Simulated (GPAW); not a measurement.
# A Na chain with one bond drawn out by 0.6 Å: converging a transmission, part 2 of 3

How do the numerical settings move the conductance of a Na chain with one bond drawn out by 0.6 Å?

GPAW 26.7.0; GPAW LCAO, PAW setups; Landauer transmission from Green's functions with principal layers (ASE), zero bias.

So far, transmission at the Fermi level (one spin): step 2 (the reference run) 0.958; step 5 (k-points along the lead 8) 0.958; step 6 (k-points along the lead 30) 0.958; step 8 (smearing 0.01 eV) 0.985; step 9 (smearing 0.03 eV) 0.971.

## 10. Smearing: width = 0.2

run.py

```python
import json
import numpy as np
from ase import Atoms
from ase.transport.calculators import TransportCalculator
from gpaw import GPAW, FermiDirac
from gpaw.lcao.tools import get_lcao_hamiltonian
from scipy.linalg import eigh

# The junction with lead layers at both ends, along the third cell vector
device = Atoms(
    ['Na', 'Na', 'Na', 'Na', 'Na', 'Na', 'Na', 'Na', 'Na', 'Na', 'Na', 'Na'],
    positions=[
        [4.50000, 4.50000, 1.65000],
        [4.50000, 4.50000, 4.95000],
        [4.50000, 4.50000, 8.25000],
        [4.50000, 4.50000, 11.55000],
        [4.50000, 4.50000, 14.85000],
        [4.50000, 4.50000, 18.15000],
        [4.50000, 4.50000, 22.05000],
        [4.50000, 4.50000, 25.35000],
        [4.50000, 4.50000, 28.65000],
        [4.50000, 4.50000, 31.95000],
        [4.50000, 4.50000, 35.25000],
        [4.50000, 4.50000, 38.55000]],
    cell=[[9.0, 0.0, 0.0], [0.0, 9.0, 0.0], [0.0, 0.0, 40.2]],
    pbc=True)

# One principal layer of the lead: the first 4 atoms of the device
lead = Atoms(
    ['Na', 'Na', 'Na', 'Na'],
    positions=[
        [4.50000, 4.50000, 1.65000],
        [4.50000, 4.50000, 4.95000],
        [4.50000, 4.50000, 8.25000],
        [4.50000, 4.50000, 11.55000]],
    cell=[[9.0, 0.0, 0.0], [0.0, 9.0, 0.0], [0.0, 0.0, 13.2]],
    pbc=True)

settings = dict(mode='lcao', basis='dzp', xc='LDA', h=0.2,
                occupations=FermiDirac(0.2), maxiter=250,
                mixer=dict(beta=0.1, nmaxold=8, weight=100.0),
                convergence=dict(density=0.0001))
energies = np.arange(-2, 2 + 1e-9, 0.05)
eta = 0.0001
n1, n2 = 1, 1
# k and -k transmit alike, so half of the mesh across the current serves
mesh = [(i, j) for i in range(n1) for j in range(n2) if (i, j) <= (-i % n1, -j % n2)]
weights = np.array([1 if (i, j) == (-i % n1, -j % n2) else 2 for i, j in mesh]) / (n1 * n2)

# [... helper functions left out ...]
fermi_lead = ground_state(lead, (1, 1, 9), 'lead.txt')
fermi_device = ground_state(device, (1, 1, 2), 'device.txt')
# [... loop over the mesh left out, but for ...]
        # Shift the lead onto the potential of the device's first layer
        shift = ((H[:, 0, 0] - H0[:, 0, 0]) / S0[0, 0]).real.mean()
# [...]
kT = 8.617333e-5 * 200
bias = [0.1, 0.2, 0.5, 1.0, 1.5, 2.0]
# [... integrals and printing left out ...]
```

The run is started by

```bash
$ OMP_NUM_THREADS=1 OPENBLAS_NUM_THREADS=1 python run.py
```

Run time: 58 s. Hardware: 1 thread of Arm Neoverse V2, shared host; peak memory 1.4 GiB.

One spin. The transmission, zone mean by energy, zero at the Fermi level:

```
energy (eV)  transmission, zone mean
      -2.00                  6.5e-10
      -1.85                  6.4e-10
      -1.70                  6.3e-10
      -1.60                  6.2e-10
      -1.45                  6.0e-10
      -1.30                  5.7e-10
      -1.15                  4.9e-10
      -1.05                  3.2e-10
      -0.90                   1.2e-7
      -0.75                    0.684
      -0.60                    0.844
      -0.50                    0.885
      -0.35                    0.919
      -0.20                    0.938
      -0.05                    0.948
       0.00                    0.950
       0.05                    0.952
       0.20                    0.956
       0.35                    0.961
       0.50                    0.967
       0.60                    0.972
       0.75                    0.978
       0.90                    0.984
       1.05                    0.989
       1.15                    0.992
       1.30                    0.995
       1.45                    0.998
       1.60                    0.998
       1.70                    0.997
       1.85                     2.49
       2.00                     2.75
```

The conductance, 0.950 G₀, lies 0.8 % below that of the base run.

## 11. Varying the smearing: width = 0.4

run.py: that of step 10 with these lines changed.

```diff
@@ -39,3 +39,3 @@
 settings = dict(mode='lcao', basis='dzp', xc='LDA', h=0.2,
-                occupations=FermiDirac(0.2), maxiter=250,
+                occupations=FermiDirac(0.4), maxiter=250,
                 mixer=dict(beta=0.1, nmaxold=8, weight=100.0),
```

Run time: 58 s. Hardware: 1 thread; peak memory 1.4 GiB.

One spin. Table of transmission, zone mean by energy, zero at the Fermi level:

```
energy (eV)  transmission, zone mean
      -2.00                  6.5e-10
      -1.90                  6.5e-10
      -1.80                  6.4e-10
      -1.70                  6.3e-10
      -1.55                  6.1e-10
      -1.45                  5.9e-10
      -1.35                  5.7e-10
      -1.25                  5.2e-10
      -1.15                  4.1e-10
      -1.05                  1.2e-10
      -0.90                    0.196
      -0.80                    0.698
      -0.70                    0.807
      -0.60                    0.855
      -0.50                    0.883
      -0.40                    0.902
      -0.25                    0.921
      -0.15                    0.930
      -0.05                    0.938
       0.00                    0.941
       0.05                    0.944
       0.15                    0.950
       0.25                    0.956
       0.40                    0.964
       0.50                    0.968
       0.60                    0.973
       0.70                    0.978
       0.80                    0.982
       0.90                    0.985
       1.05                    0.990
       1.15                    0.993
       1.25                    0.995
       1.35                    0.997
       1.45                    0.998
       1.55                    0.998
       1.70                    0.995
       1.80                     2.52
       1.90                     2.72
       2.00                     2.71
```

The conductance, 0.941 G₀, lies 1.7 % below that of the base run.

## 12. Convergence in the smearing

This step: convergence of the conductance (GPAW 26.7.0).

The conductance by smearing:

```
smearing (eV)  conductance (G₀)
        0.010             0.984
        0.030             0.971
        0.100             0.958
        0.200             0.950
        0.400             0.941
```

## 13. Periods in a principal layer

A principal layer must be long enough that orbitals couple only to the neighbouring layers.

This step: GPAW LCAO, PAW setups; Landauer transmission from Green's functions with principal layers (ASE), zero bias (GPAW 26.7.0).

run.py: that of step 11 with these lines changed.

```diff
@@ -27,11 +27,9 @@
 
-# One principal layer of the lead: the first 4 atoms of the device
+# One principal layer of the lead: the first 2 atoms of the device
 lead = Atoms(
-    ['Na', 'Na', 'Na', 'Na'],
+    ['Na', 'Na'],
     positions=[
         [4.50000, 4.50000, 1.65000],
-        [4.50000, 4.50000, 4.95000],
-        [4.50000, 4.50000, 8.25000],
-        [4.50000, 4.50000, 11.55000]],
-    cell=[[9.0, 0.0, 0.0], [0.0, 9.0, 0.0], [0.0, 0.0, 13.2]],
+        [4.50000, 4.50000, 4.95000]],
+    cell=[[9.0, 0.0, 0.0], [0.0, 9.0, 0.0], [0.0, 0.0, 6.6]],
     pbc=True)
@@ -39,3 +37,3 @@
 settings = dict(mode='lcao', basis='dzp', xc='LDA', h=0.2,
-                occupations=FermiDirac(0.4), maxiter=250,
+                occupations=FermiDirac(0.1), maxiter=250,
                 mixer=dict(beta=0.1, nmaxold=8, weight=100.0),
@@ -50,3 +48,3 @@
 # [... helper functions left out ...]
-fermi_lead = ground_state(lead, (1, 1, 9), 'lead.txt')
+fermi_lead = ground_state(lead, (1, 1, 17), 'lead.txt')
 fermi_device = ground_state(device, (1, 1, 2), 'device.txt')
```

Run time: 53 s. Hardware: 1 thread; peak memory 1.4 GiB.

The run ended with an error.

The program's message: “LinAlgError: The leading minor of order 33 of B is not positive definite. The factorization of B could not be completed and no eigenvalues or eigenvectors were computed.”

## 14. Periods in a principal layer

run.py: that of step 13 with these lines changed.

```diff
@@ -27,9 +27,10 @@
 
-# One principal layer of the lead: the first 2 atoms of the device
+# One principal layer of the lead: the first 3 atoms of the device
 lead = Atoms(
-    ['Na', 'Na'],
+    ['Na', 'Na', 'Na'],
     positions=[
         [4.50000, 4.50000, 1.65000],
-        [4.50000, 4.50000, 4.95000]],
-    cell=[[9.0, 0.0, 0.0], [0.0, 9.0, 0.0], [0.0, 0.0, 6.6]],
+        [4.50000, 4.50000, 4.95000],
+        [4.50000, 4.50000, 8.25000]],
+    cell=[[9.0, 0.0, 0.0], [0.0, 9.0, 0.0], [0.0, 0.0, 9.9]],
     pbc=True)
@@ -48,3 +49,3 @@
 # [... helper functions left out ...]
-fermi_lead = ground_state(lead, (1, 1, 17), 'lead.txt')
+fermi_lead = ground_state(lead, (1, 1, 12), 'lead.txt')
 fermi_device = ground_state(device, (1, 1, 2), 'device.txt')
```

Run time: 56 s. Hardware: 1 thread; peak memory 1.4 GiB.

Numbers from this step:

| Quantity | Value |
| --- | --- |
| conductance | 0.9574 G₀ |
| largest coupling past the next principal layer | 0.002203 eV |
| largest misfit of the first principal layer | 0.004410 eV |
| shift that aligns the lead | 0.001087 eV |
| basis functions of a principal layer | 51 |
| transmission at the Fermi level (one spin) | 0.9576 |

One spin. Table of transmission, zone mean by energy, zero at the Fermi level:

```
energy (eV)  transmission, zone mean
      -2.00                  8.0e-10
      -1.85                  7.9e-10
      -1.70                  7.8e-10
      -1.60                  7.7e-10
      -1.45                  7.5e-10
      -1.30                  7.2e-10
      -1.15                  6.5e-10
      -1.05                  5.1e-10
      -0.90                   2.1e-9
      -0.75                    0.569
      -0.60                    0.814
      -0.50                    0.858
      -0.35                    0.914
      -0.20                    0.942
      -0.05                    0.956
       0.00                    0.958
       0.05                    0.959
       0.20                    0.959
       0.35                    0.960
       0.50                    0.965
       0.60                    0.969
       0.75                    0.977
       0.90                    0.983
       1.05                    0.988
       1.15                    0.991
       1.30                    0.994
       1.45                    0.997
       1.60                    0.999
       1.70                    0.998
       1.85                     2.21
       2.00                     2.73
```

Not self-consistent under bias; the bias window is split evenly. The current through one cell, from the zero-bias transmission by bias:

```
bias (V)  current through one cell, from the zero-bias transmission (μA)
   0.100                                                            7.42
   0.200                                                            14.8
   0.500                                                            36.9
   1.000                                                            73.1
   1.500                                                             107
   2.000                                                             127
```

The conductance equals that of the base run to 0.2 %. Couplings past the next layer reach 0.0022 eV, small for the conductance, though enough to leave ripples in T(E); the matrix elements of the cell's first layer differ from the bulk lead's by up to 0.0044 eV. That layer keeps its own values in the calculation, and only beyond it is the lead taken as perfect.

## 15. Periods in a principal layer

run.py: that of step 14 with these lines changed.

```diff
@@ -27,5 +27,5 @@
 
-# One principal layer of the lead: the first 3 atoms of the device
+# One principal layer of the lead: the first 5 atoms of the device
 lead = Atoms(
-    ['Na', 'Na', 'Na'],
+    ['Na', 'Na', 'Na', 'Na', 'Na'],
     positions=[
@@ -33,4 +33,6 @@
         [4.50000, 4.50000, 4.95000],
-        [4.50000, 4.50000, 8.25000]],
-    cell=[[9.0, 0.0, 0.0], [0.0, 9.0, 0.0], [0.0, 0.0, 9.9]],
+        [4.50000, 4.50000, 8.25000],
+        [4.50000, 4.50000, 11.55000],
+        [4.50000, 4.50000, 14.85000]],
+    cell=[[9.0, 0.0, 0.0], [0.0, 9.0, 0.0], [0.0, 0.0, 16.5]],
     pbc=True)
@@ -49,3 +51,3 @@
 # [... helper functions left out ...]
-fermi_lead = ground_state(lead, (1, 1, 12), 'lead.txt')
+fermi_lead = ground_state(lead, (1, 1, 7), 'lead.txt')
 fermi_device = ground_state(device, (1, 1, 2), 'device.txt')
```

Wall time 62 s (1 thread); peak memory 1.5 GiB.

The conductance equals that of the base run to 0.2 %. Couplings past the next layer reach 2.4e-15 eV, small enough to drop; the matrix elements of the cell's first layer differ from the bulk lead's by up to 0.044 eV. That layer keeps its own values in the calculation, and only beyond it is the lead taken as perfect.

## 16. Convergence in the periods in a principal layer

This step: convergence of the conductance (GPAW 26.7.0).

The conductance stays at 0.957 G₀ for periods in a principal layer from 3 to 5.

## 17. Varying the energy step: de = 0.2

The thermal integrals interpolate T(E), so the step must resolve what lies within a few kT of the Fermi level.

This step: GPAW LCAO, PAW setups; Landauer transmission from Green's functions with principal layers (ASE), zero bias (GPAW 26.7.0).

run.py: that of step 15 with these lines changed.

```diff
@@ -27,5 +27,5 @@
 
-# One principal layer of the lead: the first 5 atoms of the device
+# One principal layer of the lead: the first 4 atoms of the device
 lead = Atoms(
-    ['Na', 'Na', 'Na', 'Na', 'Na'],
+    ['Na', 'Na', 'Na', 'Na'],
     positions=[
@@ -34,5 +34,4 @@
         [4.50000, 4.50000, 8.25000],
-        [4.50000, 4.50000, 11.55000],
-        [4.50000, 4.50000, 14.85000]],
-    cell=[[9.0, 0.0, 0.0], [0.0, 9.0, 0.0], [0.0, 0.0, 16.5]],
+        [4.50000, 4.50000, 11.55000]],
+    cell=[[9.0, 0.0, 0.0], [0.0, 9.0, 0.0], [0.0, 0.0, 13.2]],
     pbc=True)
@@ -43,3 +42,3 @@
                 convergence=dict(density=0.0001))
-energies = np.arange(-2, 2 + 1e-9, 0.05)
+energies = np.arange(-2, 2 + 1e-9, 0.2)
 eta = 0.0001
@@ -51,3 +50,3 @@
 # [... helper functions left out ...]
-fermi_lead = ground_state(lead, (1, 1, 7), 'lead.txt')
+fermi_lead = ground_state(lead, (1, 1, 9), 'lead.txt')
 fermi_device = ground_state(device, (1, 1, 2), 'device.txt')
```

The job ended after 55 s (1 thread; peak memory 1.4 GiB).

This step gave:

```
conductance                                    : 0.9569 G₀
largest coupling past the next principal layer : 2.46e-11 eV
largest misfit of the first principal layer    : 0.007574 eV
shift that aligns the lead                     : 0.001087 eV
basis functions of a principal layer           : 68
```

One spin. Table of transmission, zone mean by energy, zero at the Fermi level:

```
energy (eV)  transmission, zone mean
      -2.00                  6.6e-10
      -1.80                  6.5e-10
      -1.60                  6.3e-10
      -1.40                  6.1e-10
      -1.20                  5.5e-10
      -1.00                  2.8e-10
      -0.80                    0.239
      -0.60                    0.818
      -0.40                    0.902
      -0.20                    0.943
       0.00                    0.958
       0.20                    0.959
       0.40                    0.961
       0.60                    0.969
       0.80                    0.979
       1.00                    0.986
       1.20                    0.992
       1.40                    0.996
       1.60                    0.999
       1.80                    0.995
       2.00                     2.73
```

Not self-consistent under bias; the bias window is split evenly. Current through one cell, from the zero-bias transmission against bias:

```
bias (V)  current through one cell, from the zero-bias transmission (μA)
   0.100                                                            7.41
   0.200                                                            14.8
   0.500                                                            36.9
   1.000                                                            73.0
   1.500                                                             104
   2.000                                                             125
```

The conductance equals that of the base run to 0.2 %.

## 18. Energy step: de = 0.1

run.py: that of step 17 with these lines changed.

```diff
@@ -42,3 +42,3 @@
                 convergence=dict(density=0.0001))
-energies = np.arange(-2, 2 + 1e-9, 0.2)
+energies = np.arange(-2, 2 + 1e-9, 0.1)
 eta = 0.0001
```

Elapsed: 57 s, on 1 thread; peak memory 1.4 GiB.

This step gave:

```
conductance : 0.9574 G₀
```

One spin. Table of transmission, zone mean by energy, zero at the Fermi level:

```
energy (eV)  transmission, zone mean
      -2.00                  6.6e-10
      -1.90                  6.6e-10
      -1.70                  6.4e-10
      -1.60                  6.3e-10
      -1.40                  6.1e-10
      -1.30                  5.9e-10
      -1.20                  5.5e-10
      -1.00                  2.8e-10
      -0.90                   2.5e-9
      -0.80                    0.239
      -0.60                    0.818
      -0.50                    0.870
      -0.30                    0.926
      -0.20                    0.943
      -0.10                    0.953
       0.00                    0.958
       0.10                    0.959
       0.20                    0.959
       0.30                    0.959
       0.50                    0.965
       0.60                    0.969
       0.80                    0.979
       0.90                    0.983
       1.00                    0.986
       1.20                    0.992
       1.30                    0.994
       1.40                    0.996
       1.60                    0.999
       1.70                    0.998
       1.90                     2.52
       2.00                     2.73
```

(Continued in part 3 of 3.)

[Logs are printed without paths, hosts, clocks, repeated set-up lines and the standing remarks that a program may print on its own settings, such as how far it seeks lower states.]

[Hosts, paths, dates, database ids (printed as entryN), source tags and the programs' standing remarks are cut or masked in the printed files.]
